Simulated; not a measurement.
## 1 ML Co on Os(0001), fcc site, 3 substrate layers: parallel and opposed starts

A self-consistent run ends on one state, which hangs on the start. Several orders of 1 ML Co on Os(0001), fcc site, 3 substrate layers are therefore started and their energies compared.

Program: an electronic-structure code. Level of theory: PBE; plane-wave spin-polarised DFT, collinear, PAW, self-consistent single point; PAW set soft_1. Results are calculated unless marked as measured.

## 1. Set-up

The cell holds 4 atoms: 3 Os and 1 Co. Its edges and angles: a = 2.734 Å, b = 2.734 Å, c = 20.407 Å, α = 90.0°, β = 90.0°, γ = 120.0°. pseudomorphic film on a typed substrate lattice, hard-sphere layer spacings, unrelaxed, 14 A of vacuum. Vacuum lies along c.

## 2. Order 1, typed as ferro +

The first start has every moment pointing the same way.

The input, input.yaml:

```yaml
crystal:
  lattice:
    - [2.7341, 0.0, 0.0]
    - [-1.36705, 2.3678, 0.0]
    - [0.0, 0.0, 20.407087]
  atoms:
    - { symbol: Os, position: [0.0, 0.0, 0.343018] }
    - { symbol: Os, position: [0.666667, 0.333333, 0.448856] }
    - { symbol: Os, position: [0.0, 0.0, 0.554695] }
    - { symbol: Co, position: [0.333333, 0.666667, 0.656982], spin: 2.0 }
magnetization:
  spin_polarized: true
kpoints:
  mp_grid: { grid: [16, 16, 1] }
hamiltonian:
  xc: pbe
  pseudopotentials: { kind: paw, paw: { folder: soft_1 } }
scf:
  occupations: { method: fermi_dirac, width: 0.05 }
  lower_state_search: "off"
checkpoint:
  write: ground.run
  compress: false
  write_wavefunctions: false
  write_every: 100000
```

Started as:

```
dft run input.yaml --threads 4 --pin off --max-ram 8192MiB --backend cpu --events-out ev --progress --plain --runs-dir out
```

Numbers of over 12 decimals in the logs are rounded to 6 here.

Log:

```text
Warning: the atoms were moved onto the symmetric positions of the space group found under crystal.symmetry.tolerance 1.0e-5 (fractional; no operation is sought that the atoms, as they stand in a round, miss by more than twice it, and no atom is moved by as much as it), and the run uses the moved positions. Before a round's move an operation carried an atom to 2.73e-6 Å from where it should land, the largest such dist [...]
Engine: dft, aarch64-unknown-linux-gnu
Pseudopotentials: kind: paw
Pseudopotential: Os, paw, valence charge 16, recommended cutoff 420 eV (normal), soft_1/Os.paw
Pseudopotential: Co, paw, valence charge 17, recommended cutoff 420 eV (normal), soft_1/Co.paw
Functional definition: PBE
  parameter kappa = 0.804
  parameter beta = 0.066725
  exchange = pbe_x(kappa = kappa, mu = beta*pi^2/3)
  correlation = pbe_c(beta = beta)
Crystal: 4 atoms, lattice volume = 132.111 Å³
Basis set: ecut = 420 eV, 2607 PW (Γ)
Bands: 41, of which v1, the nominal top of the filled ones, is band 33 counted from 1 (32 counted from 0)
Symmetry: 6 space group operations
Space group: P3m1 (ITA 156), of the structure as read, at distance tolerance 5.1e-5 Å
Magnetic group: BNS 156.49 (UNI 1279), of the structure as read, at distance tolerance 5.1e-5 Å
k-points: 30 of 256 (time reversal used)
Non-local potential: Os, projectors of the file, l = 0: 3, l = 1: 2, l = 2: 2, l = 3: 1
Non-local potential: Co, projectors of the file, l = 0: 3, l = 1: 2, l = 2: 3, l = 3: 1
PAW form: soft (Blöchl's): semilocal exchange-correlation on the pseudo side does not see the compensation charge
PAW one-centre angular grid: Os, 590 points (default); XC on 64 Gauss nodes
PAW one-centre angular grid: Co, 590 points (default); XC on 64 Gauss nodes
Initial density: superposition of atomic densities (neutral atoms: chi_scale 0, normalization atom)
Starting moments: Σ|m| = 2 μB on 1 of 4 sites
Initial wavefunctions: pseudopotential atomic-orbital guess
Functional: x = pbe(κ = 0.804, μ = 0.219515), c = pbe(β = 0.066725)
SCF iter   1: F=—  HF=-39283.264779 eV  |F-HF|=—  |Δ(HF+E_count)|=         —  Δρ=1.15e-1 (↑3.24e-2 ↓1.15e-1)  dr2=8.35e1  dr2_m=2.63e0  M=0.725 μB ∫|m|=0.855 μB  β_m=0.30  ethr=3.10e-3  ⟨swp⟩=9.0  Hψ=11560  notcnv=0  defer=1
preconditioner: auto → LDOS  [metal: Δε(μ)=0.017 eV  Ē_g=6.276 eV  σ=0.050 eV  W_gap=0.08  n_scr=14 (ndim 8)  ℏωp=18.6 eV  f_vac=0.509  D(μ)=4.67/eV (n_scr^D=16)]
spin=Collinear: LDOS preconditioning applied to the charge; magnetization (m = ρ↑ − ρ↓) channel mixes plain (no charge-response kernel on spin).
SCF iter   2: F=—  HF=-39282.199049 eV  |F-HF|=—  |Δ(HF+E_count)|=    1.07e0  Δρ=7.96e-2 (↑2.90e-2 ↓7.96e-2)  dr2=5.87e1  dr2_m=8.81e-1  M=0.921 μB ∫|m|=1.010 μB  β_m=0.30  ethr=3.10e-3  ⟨swp⟩=2.1  Hψ=4148  notcnv=0  defer=87
SCF iter   3: F=—  HF=-39281.550634 eV  |F-HF|=—  |Δ(HF+E_count)|=   6.48e-1  Δρ=2.88e-2 (↑2.21e-2 ↓2.88e-2)  dr2=1.61e1  dr2_m=2.31e-2  M=1.232 μB ∫|m|=1.357 μB  β_m=0.30  ethr=3.10e-3  ⟨swp⟩=3.1  Hψ=4232  notcnv=0  defer=87
SCF iter   4: F=—  HF=-39281.290768 eV  |F-HF|=—  |Δ(HF+E_count)|=   2.60e-1  Δρ=1.82e-2 (↑1.82e-2 ↓7.52e-3)  dr2=1.12e0  dr2_m=1.48e-1  M=1.536 μB ∫|m|=1.672 μB  β_m=1.00  ethr=3.10e-3  ⟨swp⟩=2.3  Hψ=3270  notcnv=0  defer=67
SCF iter   5: F=—  HF=-39281.298368 eV  |F-HF|=—  |Δ(HF+E_count)|=   7.60e-3  Δρ=1.11e-2 (↑7.63e-3 ↓1.11e-2)  dr2=2.73e-1  dr2_m=9.12e-2  M=1.707 μB ∫|m|=1.908 μB  β_m=1.00  ethr=1.72e-3  ⟨swp⟩=2.1  Hψ=3122  notcnv=0  defer=67
SCF iter   6: F=—  HF=-39281.304606 eV  |F-HF|=—  |Δ(HF+E_count)|=   6.24e-3  Δρ=2.41e-3 (↑2.41e-3 ↓2.37e-3)  dr2=9.91e-3  dr2_m=5.11e-3  M=1.739 μB ∫|m|=1.977 μB  β_m=1.00  ethr=4.20e-4  ⟨swp⟩=2.7  Hψ=3721  notcnv=0  defer=67
SCF iter   7: F=—  HF=-39281.339487 eV  |F-HF|=—  |Δ(HF+E_count)|=   3.49e-2  Δρ=2.87e-3 (↑1.82e-3 ↓2.87e-3)  dr2=9.97e-3  dr2_m=6.19e-3  M=1.775 μB ∫|m|=2.038 μB  β_m=1.00  ethr=1.52e-5  ⟨swp⟩=2.3  Hψ=4068  notcnv=0  defer=62
SCF iter   8: F=—  HF=-39281.358991 eV  |F-HF|=—  |Δ(HF+E_count)|=   1.95e-2  Δρ=1.93e-3 (↑8.83e-4 ↓1.93e-3)  dr2=5.62e-3  dr2_m=2.19e-3  M=1.795 μB ∫|m|=2.075 μB  β_m=1.00  ethr=1.52e-5  ⟨swp⟩=2.0  Hψ=2951  notcnv=0  defer=62
SCF iter   9: F=—  HF=-39281.374414 eV  |F-HF|=—  |Δ(HF+E_count)|=   1.54e-2  Δρ=9.72e-4 (↑9.72e-4 ↓3.71e-4)  dr2=5.84e-3  dr2_m=1.72e-4  M=1.797 μB ∫|m|=2.090 μB  β_m=0.30  ethr=8.65e-6  ⟨swp⟩=2.1  Hψ=4044  notcnv=0  defer=62
Mixer restart at iter 9: flushing history
spin-set hold released at iteration 9 (site moments contracting): the magnetisation degrees of freedom join the quasi-Newton model from the next iteration; the mixer history was flushed
[...]
SCF iter  12: F=—  HF=-39281.406283 eV  |F-HF|=—  |Δ(HF+E_count)|=   5.11e-3  Δρ=3.86e-3 (↑1.90e-3 ↓3.86e-3)  dr2=4.24e-2  dr2_m=1.20e-3  M=1.882 μB ∫|m|=2.222 μB  β_m=0.50  ethr=3.26e-7  ⟨swp⟩=3.5  Hψ=5902  notcnv=0  defer=62
SCF iter  13: F=—  HF=-39281.402456 eV  |F-HF|=—  |Δ(HF+E_count)|=   3.83e-3  Δρ=7.82e-4 (↑7.82e-4 ↓1.96e-4)  dr2=5.27e-3  dr2_m=1.52e-4  M=1.863 μB ∫|m|=2.200 μB  β_m=0.74  ethr=3.26e-7  ⟨swp⟩=3.5  Hψ=5869  notcnv=0  defer=62
SCF iter  14: F=—  HF=-39281.403841 eV  |F-HF|=—  |Δ(HF+E_count)|=   1.38e-3  Δρ=2.47e-4 (↑2.47e-4 ↓1.02e-4)  dr2=6.70e-5  dr2_m=2.79e-5  M=1.862 μB ∫|m|=2.204 μB  β_m=0.85  ethr=3.26e-7  ⟨swp⟩=2.2  Hψ=4531  notcnv=0  defer=62
SCF iter  15: F=—  HF=-39281.404011 eV  |F-HF|=—  |Δ(HF+E_count)|=   1.70e-4  Δρ=1.02e-4 (↑6.04e-5 ↓1.02e-4)  dr2=6.87e-5  dr2_m=1.32e-6  M=1.863 μB ∫|m|=2.207 μB  β_m=0.73  ethr=1.03e-7  ⟨swp⟩=2.9  Hψ=4985  notcnv=0  defer=62
SCF iter  16: F=—  HF=-39281.404006 eV  |F-HF|=—  |Δ(HF+E_count)|=   4.64e-6  Δρ=3.18e-5 (↑2.51e-5 ↓3.18e-5)  dr2=4.12e-6  dr2_m=5.25e-7  M=1.862 μB ∫|m|=2.207 μB  β_m=0.78  ethr=1.03e-7  ⟨swp⟩=2.0  Hψ=3403  notcnv=0  defer=62
SCF iter  17: F=—  HF=-39281.404008 eV  |F-HF|=—  |Δ(HF+E_count)|=   1.39e-6  Δρ=2.28e-5 (↑1.33e-5 ↓2.28e-5)  dr2=3.68e-6  dr2_m=8.05e-8  M=1.862 μB ∫|m|=2.207 μB  β_m=0.78  ethr=6.34e-9  ⟨swp⟩=3.1  Hψ=4316  notcnv=0  defer=62
SCF iter  18: F=—  HF=-39281.404008 eV  |F-HF|=—  |Δ(HF+E_count)|=   2.48e-7  Δρ=1.49e-5 (↑5.60e-6 ↓1.49e-5)  dr2=9.52e-7  dr2_m=3.49e-8  M=1.862 μB ∫|m|=2.207 μB  β_m=0.81  ethr=5.66e-9  ⟨swp⟩=1.3  Hψ=2465  notcnv=0  defer=62
iter 19 met the thresholds in force, and the SCF goes on: an eigenvalue changes by 2.39 meV, over its tolerance of 0.50 meV (output.eigenvalues, Limitations)
SCF iter  19: F=-39281.404008 eV  HF=-39281.404008 eV  |F-HF|=6.20e-8  |Δ(HF+E_count)|=   4.73e-8  Δρ=4.78e-6 (↑2.47e-6 ↓4.78e-6)  dr2=7.06e-8  dr2_m=2.87e-9  M=1.862 μB ∫|m|=2.207 μB  β_m=0.78  ethr=1.54e-10  ⟨swp⟩=2.0  Hψ=6632  notcnv=0
SCF iter  20: F=-39281.404008 eV  HF=-39281.404008 eV  |F-HF|=7.13e-10  |Δ(HF+E_count)|=   3.67e-9  Δρ=8.53e-7 (↑4.11e-7 ↓8.53e-7)  dr2=1.56e-9  dr2_m=2.99e-10  M=1.862 μB ∫|m|=2.207 μB  ethr=1.09e-10  ⟨swp⟩=1.2  Hψ=5639  notcnv=0
SCF 1 converged in 20 iterations: F = -39281.404008 eV  dr2 = 1.56e-9
  greatest PAW one-centre occupation: 1.001 electrons in one spin orbital (limit 2), on the Co atom at site 3 (counted from 0), in its partial waves of l = 1
SCF converged after 20 iterations
an eigenvalue changed by more than its tolerance at an iteration that met the thresholds in force, so the SCF went on 1 time: the last check found none over its tolerance
Magnetization: 1.8621 μB (33.4310 up, 31.5690 down)
Absolute magnetization: 2.2081 μB (∫|ρ↑−ρ↓|, with the PAW one-centre terms)
Spin contamination: 0.1708 ħ² per cell (⟨S²⟩ above its minimum at these occupations)
Per-site moments (μB) at R_I (Å): [(0.064022, 1.103520), (-0.052858, 1.103520), (0.101029, 1.079531), (1.800135, 1.079531)]
Free energy (F): -39281.404008 eV
Harris-Foulkes:  -39281.404008 eV  (|F-HF|=7.13e-10)
Internal energy: -39281.369996 eV  (E = F + TS)
E sigma→0 (E₀):  -39281.387002 eV
Entropy (-TS):   -0.034012 eV (-8.503 meV/atom)
Fermi energy:    6.868564 eV
--- Per-component energies (eV) ---
  E_band       = -1542.848373
  E_kinetic    = 1758.573479
  E_local      = -75004.182774  (includes V_loc(G=0)·N_el)
  E_nonlocal   = 1025.927226
  E_hartree    = 36416.742330
  E_xc         = -788.443036
  E_vxc        = -850.059725  (∫ρ·V_xc dr)
  E_paw        = -28714.813923  (= ΣΔE_a)
  E_vpaw       = -1306.585740  (= ΣTr[D̂ρ^β])
  E_aug_tail   = 0.001306  (compensation charges beyond the density's cutoff)
  E_ewald      = 26024.825397
  E_smearing   = -0.034012  (= −TS)
  E_closure    = -0.000000  (closes the sum)
  Σ components = -39281.404008   (vs F -39281.404008, Δ=0.00e0)
```

It took 13 s on 4 threads of Arm Neoverse V2, shared host; peak memory 0.53 GiB; 49 s of CPU time.

The column dr2 measures how far the density is from self-consistency, as an energy; F and HF (Harris–Foulkes) agree once it is small.

Site moment by atom:

```csv
atom,site moment (μB)
Os1,0.06
Os2,-0.05
Os3,0.10
Co4,1.80
```

The run ends ferromagnetic, with moments up to 1.80 μB.

## 3. Start 2: antiferro q=(0,1/2,0) +−

Wavevectors q are in fractions of the reciprocal vectors of the first cell as typed.

Now an order with opposed moments, at the same cutoff and smearing.

This order needs a doubled cell of 8 atoms.

input.yaml, the sections that differ from step 2:

```yaml
crystal:
  lattice:
    - [2.7341, 0.0, 0.0]
    - [-2.7341, 4.7356, 0.0]
    - [0.0, 0.0, 20.407087]
  atoms:
    - { symbol: Os, position: [0.0, 0.0, 0.343018] }
    - { symbol: Os, position: [0.0, 0.5, 0.343018] }
    - { symbol: Os, position: [0.666667, 0.1666665, 0.448856] }
    - { symbol: Os, position: [0.666667, 0.6666665, 0.448856] }
    - { symbol: Os, position: [0.0, 0.0, 0.554695] }
    - { symbol: Os, position: [0.0, 0.5, 0.554695] }
    - { symbol: Co, position: [0.333333, 0.3333335, 0.656982], spin: 2.0 }
    - { symbol: Co, position: [0.333333, 0.8333335, 0.656982], spin: -2.0 }
kpoints:
  mp_grid: { grid: [16, 8, 1] }
# magnetization, hamiltonian, scf, checkpoint: as in step 2
```

Log:

```text
[...]
Crystal: 8 atoms, lattice volume = 264.223 Å³
Basis set: ecut = 420 eV, 5163 PW (Γ)
Bands: 81, of which v1, the nominal top of the filled ones, is band 65 counted from 1 (64 counted from 0)
Symmetry: 2 space group operations
[...]
k-points: 41 of 128 (time reversal used)
[...]
Starting moments: Σ|m| = 4 μB on 2 of 8 sites
Starting magnetic order: antiferromagnet; a translation exchanges its spin sublattices: spin-degenerate at every k-point
[...]
SCF iter   1: F=—  HF=-78566.524466 eV  |F-HF|=—  |Δ(HF+E_count)|=         —  Δρ=8.90e-2 (↑8.90e-2 ↓8.90e-2)  dr2=1.85e2  dr2_m=5.89e0  M=0.000 μB ∫|m|=1.425 μB  β_m=0.30  ethr=3.10e-3  ⟨swp⟩=7.6  Hψ=14187  notcnv=0  defer=55
[...]
SCF iter  23: F=-78562.577494 eV  HF=-78562.577494 eV  |F-HF|=2.31e-8  |Δ(HF+E_count)|=   4.37e-9  Δρ=1.92e-6 (↑1.92e-6 ↓1.92e-6)  dr2=2.72e-8  dr2_m=1.62e-9  M=0.000 μB ∫|m|=3.647 μB  ethr=7.69e-11  ⟨swp⟩=1.4  Hψ=8239  notcnv=0
SCF 1 converged in 23 iterations: F = -78562.577494 eV  dr2 = 2.72e-8
[...]
SCF converged after 23 iterations
Magnetization: 0.0000 μB (65.0000 up, 65.0000 down)
Absolute magnetization: 3.6550 μB (∫|ρ↑−ρ↓|, with the PAW one-centre terms)
[...]
Per-site moments (μB) at R_I (Å): [(0.00322796, 1.103520), (-0.00322796, 1.103520), (0.00369108, 1.103520), (-0.00369108, 1.103520), (-0.00920088, 1.079531), (0.00920088, 1.079531), (1.613497, 1.079531), (-1.613497, 1.079531)]
Free energy (F): -78562.577494 eV
[...]
Internal energy: -78562.501486 eV  (E = F + TS)
E sigma→0 (E₀):  -78562.539490 eV
Entropy (-TS):   -0.076008 eV (-9.501 meV/atom)
Fermi energy:    6.884065 eV
[...]
```

Run time: 35 s. Hardware: 4 threads; peak memory 1.3 GiB; 2.3 min of CPU time.

Site moment by atom:

```csv
atom,site moment (μB)
Os1,0.00
Os2,0.00
Os3,0.00
Os4,0.00
Os5,-0.01
Os6,0.01
Co7,1.61
Co8,-1.61
```

The run ends antiferromagnetic, with moments up to 1.61 μB, 28.8 meV an atom above the first run in free energy.

## 4. Energies of the orders

Lowest of the starts tried; no proof of the ground state. Ranking, by row:

```csv
typed order,final state,order kept,energy over the lowest (meV an atom),energy (meV a magnetic atom),largest moment (μB),net moment (μB a cell),atoms
ferro +,ferromagnetic,yes,0,0,1.8,1.862,4
"antiferro q=(0,1/2,0) +-",antiferromagnetic,yes,28.82,115.3,1.613,0,8
```

## 5. Results

| Quantity | Value |
| --- | --- |
| lowest state found | ferromagnetic (typed ferro +) |
| largest site moment in that state | 1.80 μB |
| net moment a cell in that state | 1.86 μB |
| next state | antiferromagnetic, 115 meV a magnetic atom higher |

**Reading.** Of the runs that finished, the ferromagnetic state from the start «ferro +» lies lowest, with moments up to 1.80 μB, 115 meV a magnetic atom below the next, an antiferromagnetic state. The moment on Co4 and its copies runs from 1.61 to 1.80 μB over the orders, a modest change.

Caveats: Only free energies at a smearing of 0.05 eV are compared; with states at the Fermi level the differences shift at zero width. Only the starts of this study were tried; further patterns, canted and longer-period orders are not in the ranking. The program's own search for lower states was off in the run that this rests on.

[Logs and program files are shortened in this print: banners, set-up blocks, solver, clock and traceback lines can be left out without a mark of their own.]

[Logs are printed without paths, hosts, clocks, repeated set-up lines and the standing remarks that a program may print on its own settings, such as how far it seeks lower states.]

[Hosts, paths, dates, database ids (printed as entryN), source tags and the programs' standing remarks are cut or masked in the printed files.]

[Where a cell is said to come from a database of computed structures, the database is the Materials Project.]
